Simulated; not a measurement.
## The 1T-TaS2 monolayer between two gates

Wanted: Fermi level and gate voltage of the 1T-TaS2 monolayer as it is charged.

Main program and level: unnamed code; plane-wave DFT, PBEsol-D3(BJ), built-in PAW.

Most raw output is cut from this account.

**1. Starting point**

The cell holds 3 atoms: 2 S and 1 Ta. Cell: a = 3.340 Å, b = 3.340 Å, c = 37.988 Å, α = 90.0°, β = 90.0°, γ = 120.0°. Vacuum lies along c.

Structure file:

```cif
data_structure
_symmetry_space_group_name_H-M 'P 1'
_symmetry_Int_Tables_number 1
_cell_length_a 3.3400
_cell_length_b 3.3400
_cell_length_c 37.9880
_cell_angle_alpha 90.000
_cell_angle_beta 90.000
_cell_angle_gamma 120.000
_cell_volume 367.00
loop_
_atom_site_label
_atom_site_type_symbol
_atom_site_fract_x
_atom_site_fract_y
_atom_site_fract_z
_atom_site_occupancy
S1 S 0.66667 0.33333 0.45409 1
Ta2 Ta 0.00000 0.00000 0.50000 1
S3 S 0.33333 0.66667 0.54591 1
```

**2. Relaxation**

The starting cell is a guess, so the in-plane lattice and the atoms are relaxed first, with the slab cut off from its images along the normal.

Contents of input.yaml:

```yaml
crystal:
  lattice:
    - [3.34, 0.0, 0.0]
    - [-1.67, 2.8925248486, 0.0]
    - [0.0, 0.0, 37.9879602423]
  atoms:
    - { symbol: S, position: [0.6666666667, 0.3333333333, 0.4540912408] }
    - { symbol: Ta, position: [0.0, 0.0, 0.5], spin: 1.0 }
    - { symbol: S, position: [0.3333333333, 0.6666666667, 0.5459087592] }
  periodic: [true, true, false]
magnetization:
  spin_polarized: true
kpoints:
  mp_grid: { grid: [12, 12, 1] }
hamiltonian:
  xc: pbesol
  dispersion: d3bj
scf:
  occupations: { method: fermi_dirac, width: 0.05 }
  convergence: { dr2_threshold: 1.0e-09 }
relax:
  f_tol: 0.004
  max_steps: 90
  cell: {}
output:
  write_potential: true
  write_density: true
  volumetric_format: npy
```

Started as:

```sh
$ dft run input.yaml --threads 4 --pin off --max-ram 6144MiB --backend cpu --events-out ev --progress --plain --runs-dir out
```

Run time: 12 s. Hardware: 4 threads of Intel Xeon 6975P-C (Granite Rapids), shared host; peak memory 0.84 GiB.

The steps of the relaxation:

```
step  energy less that of the first step (eV)  largest force component (eV/Å)  volume (Å³)
   1                                   0.0000                          2.8279       367.00
   2                                  -0.6816                          0.2385       363.12
   3                                  -0.6880                          0.0848       358.40
   4                                  -0.6885                          0.0022       358.45
  5*                                  -0.6883                          0.0022       358.45
```

Relaxation steps marked * repeat the geometry before them on a plane-wave basis chosen anew for their cell, so energy and pressure can jump there.

The run keeps the 12 symmetry operations that it works with, so distortions that break them were not tested.

```
cell as run  before  after  change
      a (Å)   3.340  3.301  -1.2 %
      b (Å)   3.340  3.301  -1.2 %
```

The atoms that moved most (Å, along periodic axes as changes of fractional coordinates times the final cell, across vacuum about the mean position):

```
atom     dx     dy      dz  length
  S1  0.000  0.000   0.203   0.203
  S3  0.000  0.000  -0.203   0.203
```

The relaxed structure:

```xyz
3
Lattice="3.3008 0.0000 0.0000 -1.6504 2.8586 0.0000 0.0000 0.0000 37.9880" Properties=species:S:1:pos:R:3
S     1.6504    0.9529   17.4528
Ta    0.0000    0.0000   18.9940
S     0.0000    1.9057   20.5351
```

This step gave:

| Quantity | Value |
| --- | --- |
| energy at zero smearing | -11580.2143 eV |

The lattice constant a goes from 3.340 to 3.301 Å.

**3. Gated layer, added electrons 0, start network**

The slab is cut off from its images along the normal. A charged sheet stands for each gate, the layer takes the opposite charge, and a barrier ahead of the sheet keeps electrons from leaking to it. The uncharged case sets the zero; a dense mesh is needed because few carriers fill a small part of the zone.

The cell differs from the one that the last finished run ended in (c 37.988 → 36.582 Å).

Contents of input.yaml:

```yaml
crystal:
  lattice:
    - [3.3008467622, 0.0, 0.0]
    - [-1.6504233811, 2.8586171501, 0.0]
    - [0.0, 0.0, 36.5822831674]
  atoms:
    - { symbol: S, position: [0.6666666667, 0.3333333333, 0.4578719137] }
    - { symbol: Ta, position: [0.0, 0.0, 0.5] }
    - { symbol: S, position: [0.3333333333, 0.6666666667, 0.5421280863] }
  periodic: [true, true, false]
  symmetry: { detect: true }
kpoints:
  mp_grid: { grid: [48, 48, 1] }
  band_path:
    path: [[0, 0, 0], [0.5, 0, 0], [0.33333333, 0.33333333, 0], [0, 0, 0]]
    npoints: 16
hamiltonian:
  xc: pbesol
  dispersion: d3bj
scf:
  occupations: { method: fermi_dirac, width: 0.02585 }
  convergence: { dr2_threshold: 1.0e-10 }
output:
  forces: true
  eigenvalues: true
  dos: { projected: true, e_range: [-3, 3], de: 0.01 }
  write_potential: true
  write_density: true
  volumetric_format: npy
  elf: true
external_charges:
  - { charge: 0, barrier: 10, axis: 3, height: 22.832, sigma: 0.25 }
  - { charge: 0, barrier: 10, axis: 3, height: 13.75, sigma: 0.25 }
```

The job ended after 23 s (4 threads; peak memory 1.5 GiB; 91 s of CPU time).

This step gave:

```yaml
energy_at_zero_smearing: -11580.2040 eV
potential_beyond_the_upper_barrier_and_gate_less_the_barrier_from_the_fermi_level: 5.038 eV
```

Running mean over a fixed 2.8 Å (it still follows the layers) of the planar mean; beyond a gate it holds the 10 eV model barrier. The electron's electrostatic potential energy less the Fermi level by z:

```
z (Å)  electron's electrostatic potential energy less the Fermi level (eV)
    4                                                                 15.0
    5                                                                 15.0
    6                                                                 15.0
    7                                                                 15.0
    8                                                                 15.0
    9                                                                 15.0
   10                                                                 15.0
   11                                                                 15.0
   12                                                                 15.0
   13                                                                 12.7
   14                                                                 9.08
   15                                                                 4.17
   16                                                               -0.936
   17                                                                -7.12
   18                                                                -10.4
   19                                                                -10.1
   20                                                                -4.02
   21                                                                0.975
   22                                                                 6.61
   23                                                                 10.6
   24                                                                 14.1
   25                                                                 15.0
   26                                                                 15.0
   27                                                                 15.0
   28                                                                 15.0
   29                                                                 15.0
   30                                                                 15.0
   31                                                                 15.0
   32                                                                 15.0
   33                                                                 15.0
```

The density of states has structure finer than the step of the table below, so its rows give means over 0.1 eV, whole bins alone (the curve runs from -3 to 1.99 eV). Peaks (eV: height): -2.80: 8.30, -2.08: 3.39, -1.90: 2.72, 0.22: 3.71, 0.86: 2.54.

The density of states by energy, zero at the Fermi level; means over each step:

```
energy (eV)  density of states (states/eV a cell)
       -2.9                                  1.99
       -2.8                                  5.37
       -2.7                                  2.33
       -2.6                                  2.12
       -2.5                                  2.10
       -2.4                                  2.05
       -2.3                                  2.28
       -2.2                                  2.20
       -2.1                                  2.63
       -2.0                                  1.99
       -1.9                                  2.37
       -1.8                                  1.62
       -1.7                                 0.692
       -1.6                                 0.481
       -1.5                                 0.388
       -1.4                                 0.333
       -1.3                                 0.293
       -1.2                                 0.447
       -1.1                                 0.762
       -1.0                                 0.804
       -0.9                                 0.837
       -0.8                                 0.868
       -0.7                                 0.894
       -0.6                                 0.922
       -0.5                                 0.876
       -0.4                                 0.928
       -0.3                                 0.996
       -0.2                                  1.08
       -0.1                                  1.18
        0.0                                  1.33
        0.1                                  1.60
        0.2                                  2.62
        0.3                                  1.11
        0.4                                 0.925
        0.5                                 0.878
        0.6                                 0.865
        0.7                                 0.876
        0.8                                  1.20
        0.9                                  2.14
        1.0                                  1.73
        1.1                                  1.62
        1.2                                  1.60
        1.3                                  1.51
        1.4                                  1.49
        1.5                                  1.48
        1.6                                  1.43
        1.7                                  1.50
        1.8                                  1.41
        1.9                                  1.45
```

Projected DOS per atom over height of the atomic layer and energy from the Fermi level. Layers: S Ta S from below.

Values in states/eV, 22 rows by 3 columns, each cell a mean:
```
0.18 1.03 0.18
0.21 0.99 0.21
0.24 0.97 0.24
0.27 0.97 0.27
0.37 1.08 0.37
0.20 0.65 0.20
0.15 0.56 0.15
0.22 1.13 0.22
0.23 1.02 0.23
0.19 0.70 0.19
0.17 0.58 0.17
0.19 0.50 0.19
0.19 0.46 0.19
0.17 0.39 0.17
0.11 0.10 0.11
0.15 0.12 0.15
0.50 0.19 0.50
1.03 0.27 1.03
0.97 0.30 0.97
0.87 0.31 0.87
1.07 0.33 1.07
1.32 0.38 1.32
```
Columns: height of the atomic layer (Å) from 16.8 to 19.8; rows upwards: energy from the Fermi level (eV) from -2.98 to 1.97.

The electronic bands at the labelled points (eV, zero at the Fermi level):

```
  point  band 9  band 10  band 11  band 12  band 13  band 14  band 15  band 16
      Γ   -3.74    -2.69    -0.53    -0.53     0.20     0.20     0.31     4.17
halfway   -4.15    -3.53    -2.12    -1.86    -0.57     1.69     1.81     3.73
      M   -4.43    -3.83    -2.80    -1.80    -1.21     2.79     3.38     4.73
halfway   -4.26    -3.88    -3.50    -2.88     0.09     2.42     2.79     3.96
      K   -5.37    -3.62    -3.62    -3.49     1.62     1.69     1.69     4.58
halfway   -4.59    -3.28    -3.19    -2.01     0.33     0.82     2.54     3.48
      Γ   -3.74    -2.69    -0.53    -0.53     0.20     0.20     0.31     4.17
```

ELF in the ca plane at fractional y = 0.000, with atoms of Ta within 0.2 Å of it. It is the smooth field of the valence electrons, not physical close to the nuclei.

Values, 5 rows by 16 columns, each cell a mean:
```
0.00 0.00 0.00 0.00 0.00 0.01 0.09 0.24 0.51 0.51 0.24 0.08 0.01 0.00 0.00 0.00
0.00 0.00 0.00 0.00 0.00 0.06 0.44 0.66 0.32 0.32 0.66 0.44 0.06 0.00 0.00 0.00
0.00 0.00 0.00 0.00 0.00 0.13 0.63 0.77 0.44 0.44 0.77 0.63 0.13 0.00 0.00 0.00
0.00 0.00 0.00 0.00 0.00 0.04 0.32 0.55 0.35 0.35 0.55 0.31 0.04 0.00 0.00 0.00
0.00 0.00 0.00 0.00 0.00 0.00 0.05 0.17 0.49 0.49 0.17 0.05 0.00 0.00 0.00 0.00
```
Columns run along c (16.0 Å, from fractional 0.26 to 0.70 of the cell), rows up along a (3.3 Å). Atoms in or near the plane, at fractional coordinates: Ta at (0.50, 0.00).

Valence density in the ca plane at fractional y = 0.000, with atoms of Ta within 0.2 Å of it. It is the smooth field of the valence electrons, not physical close to the nuclei.

Ten steps, logarithmic in the rise over the least value, from '0' (0.0 e/Å³) to '9' (4.3 e/Å³), each cell a mean:
```
00000000000000000012347999853221000000000000
00000000000000000123345898754321000000000000
00000000000000000134444555544432100000000000
00000000000000001234554444455543100000000000
00000000000000001235554434455543100000000000
00000000000000000234554444455442100000000000
00000000000000000123445677644432100000000000
00000000000000000112346999853321000000000000
00000000000000000012347999953211000000000000
```
Columns run along c (16.0 Å, from fractional 0.26 to 0.70 of the cell), rows up along a (3.3 Å). Atoms in or near the plane, at fractional coordinates: Ta at (0.50, 0.00).

Electrostatic potential energy in the ca plane at fractional y = 0.000, with atoms of Ta within 0.2 Å of it. With pseudopotentials it is smooth inside the atoms' cores, unlike the true potential.

Values in eV, 5 rows by 16 columns, each cell a mean:
```
 10  10  10  10   5   0  -1  -5 -34 -34  -5  -1   0   5  10  10
 10  10  10  10   5   0  -2  -7 -14 -14  -7  -2   0   5  10  10
 10  10  10  10   5   0  -3  -9  -6  -6  -9  -3   0   5  10  10
 10  10  10  10   5   0  -1  -6 -20 -20  -6  -1   0   5  10  10
 10  10  10  10   5   0  -1  -6 -37 -37  -6  -1   0   5  10  10
```
Columns run along c (16.0 Å, from fractional 0.26 to 0.70 of the cell; values clipped at the 3rd and 97th percentile), rows up along a (3.3 Å). Atoms in or near the plane, at fractional coordinates: Ta at (0.50, 0.00).

There is no gap.

**4. Gated layer, added electrons 0.5×10¹³ per cm², start atoms**

input.yaml, the sections that differ from step 3:

```yaml
total_charge: -0.004718
kpoints:
  mp_grid: { grid: [48, 48, 1] }
output:
  forces: true
  eigenvalues: true
  write_potential: true
  write_density: true
  volumetric_format: npy
external_charges:
  - { charge: 0, barrier: 10, axis: 3, height: 22.832, sigma: 0.25 }
  - { charge: 0.002359, axis: 3, height: 24.332, sigma: 0.42 }
  - { charge: 0, barrier: 10, axis: 3, height: 13.75, sigma: 0.25 }
  - { charge: 0.002359, axis: 3, height: 12.25, sigma: 0.42 }
# crystal, hamiltonian, scf: as in step 3
```

Wall time 23 s (4 threads); peak memory 1.5 GiB; 92 s of CPU time.

Numbers from this step:

- energy at zero smearing: -11580.2274 eV
- potential beyond the upper barrier and gate, less the barrier, from the Fermi level: 4.876 eV

Against the uncharged case this takes +0.16 V.

**5. Gated layer, added electrons -0.5×10¹³ per cm², start atoms**

input.yaml, the sections that differ from step 4:

```yaml
total_charge: 0.004718
external_charges:
  - { charge: 0, barrier: 10, axis: 3, height: 22.832, sigma: 0.25 }
  - { charge: -0.002359, axis: 3, height: 24.332, sigma: 0.42 }
  - { charge: 0, barrier: 10, axis: 3, height: 13.75, sigma: 0.25 }
  - { charge: -0.002359, axis: 3, height: 12.25, sigma: 0.42 }
# crystal, kpoints, hamiltonian, scf, output: as in step 4
```

Run time: 25 s. Hardware: 4 threads; peak memory 1.4 GiB.

Against the uncharged case this takes -0.16 V.

**6. Gated layer, added electrons 2×10¹³ per cm², start atoms**

input.yaml, the sections that differ from step 5:

```yaml
total_charge: -0.018872
external_charges:
  - { charge: 0, barrier: 10, axis: 3, height: 22.832, sigma: 0.25 }
  - { charge: 0.009436, axis: 3, height: 24.332, sigma: 0.42 }
  - { charge: 0, barrier: 10, axis: 3, height: 13.75, sigma: 0.25 }
  - { charge: 0.009436, axis: 3, height: 12.25, sigma: 0.42 }
# crystal, kpoints, hamiltonian, scf, output: as in step 5
```

Run time: 24 s. Hardware: 4 threads; peak memory 1.4 GiB.

Against the uncharged case this takes +0.65 V.

**7. Gated layer, added electrons -2×10¹³ per cm², start atoms**

input.yaml, the sections that differ from step 6:

```yaml
total_charge: 0.018872
external_charges:
  - { charge: 0, barrier: 10, axis: 3, height: 22.832, sigma: 0.25 }
  - { charge: -0.009436, axis: 3, height: 24.332, sigma: 0.42 }
  - { charge: 0, barrier: 10, axis: 3, height: 13.75, sigma: 0.25 }
  - { charge: -0.009436, axis: 3, height: 12.25, sigma: 0.42 }
# crystal, kpoints, hamiltonian, scf, output: as in step 6
```

It took 24 s on 4 threads; peak memory 1.4 GiB; 94 s of CPU time.

Against the uncharged case this takes -0.65 V.

**8. Gated layer, added electrons 6×10¹³ per cm²**

input.yaml, the sections that differ from step 7:

```yaml
total_charge: -0.056616
kpoints:
  mp_grid: { grid: [48, 48, 1] }
  band_path:
    path: [[0, 0, 0], [0.5, 0, 0], [0.33333333, 0.33333333, 0], [0, 0, 0]]
    npoints: 16
output:
  forces: true
  eigenvalues: true
  dos: { projected: true, e_range: [-3, 3], de: 0.01 }
  write_potential: true
  write_density: true
  volumetric_format: npy
  elf: true
external_charges:
  - { charge: 0, barrier: 10, axis: 3, height: 22.832, sigma: 0.25 }
  - { charge: 0.028308, axis: 3, height: 24.332, sigma: 0.42 }
  - { charge: 0, barrier: 10, axis: 3, height: 13.75, sigma: 0.25 }
  - { charge: 0.028308, axis: 3, height: 12.25, sigma: 0.42 }
# crystal, hamiltonian, scf: as in step 7
```

Wall time 25 s (4 threads); peak memory 1.5 GiB.

Running mean over a fixed 2.8 Å (it still follows the layers) of the planar mean; beyond a gate it holds the 10 eV model barrier. Table of electron's electrostatic potential energy less the Fermi level by z:

z (Å), electron's electrostatic potential energy less the Fermi level (eV) and a bar from the least value:
```
        4       13.1 ##############################
        5       13.1 ##############################
        6       13.1 ##############################
        7       13.1 ##############################
        8       13.1 ##############################
        9       13.1 ##############################
       10       13.1 ##############################
       11       13.1 ##############################
       12       13.2 ##############################
       13       11.3 ############################
       14        8.1 ########################
       15        3.7 ##################
       16       -1.1 ############
       17       -7.2 ####
       18      -10.5 
       19      -10.1 
       20       -4.1 ########
       21        0.7 ##############
       22        5.9 #####################
       23        9.4 #########################
       24       12.5 #############################
       25       13.2 ##############################
       26       13.1 ##############################
       27       13.1 ##############################
       28       13.1 ##############################
       29       13.1 ##############################
       30       13.1 ##############################
       31       13.1 ##############################
       32       13.1 ##############################
       33       13.1 ##############################
```

Against the uncharged case this takes +1.93 V.

(Part 1 of 2 ends here.)

[Logs are printed without paths, hosts, clocks, repeated set-up lines and the standing remarks that a program may print on its own settings, such as how far it seeks lower states.]

[Hosts, paths, dates, database ids (printed as entryN), source tags and the programs' standing remarks are cut or masked in the printed files.]

[Maps of the electrostatic potential energy from the program leave out the sawtooth potential of an applied field or a dipole correction, so their vacuum need not be flat; planar profiles and work functions include it.]
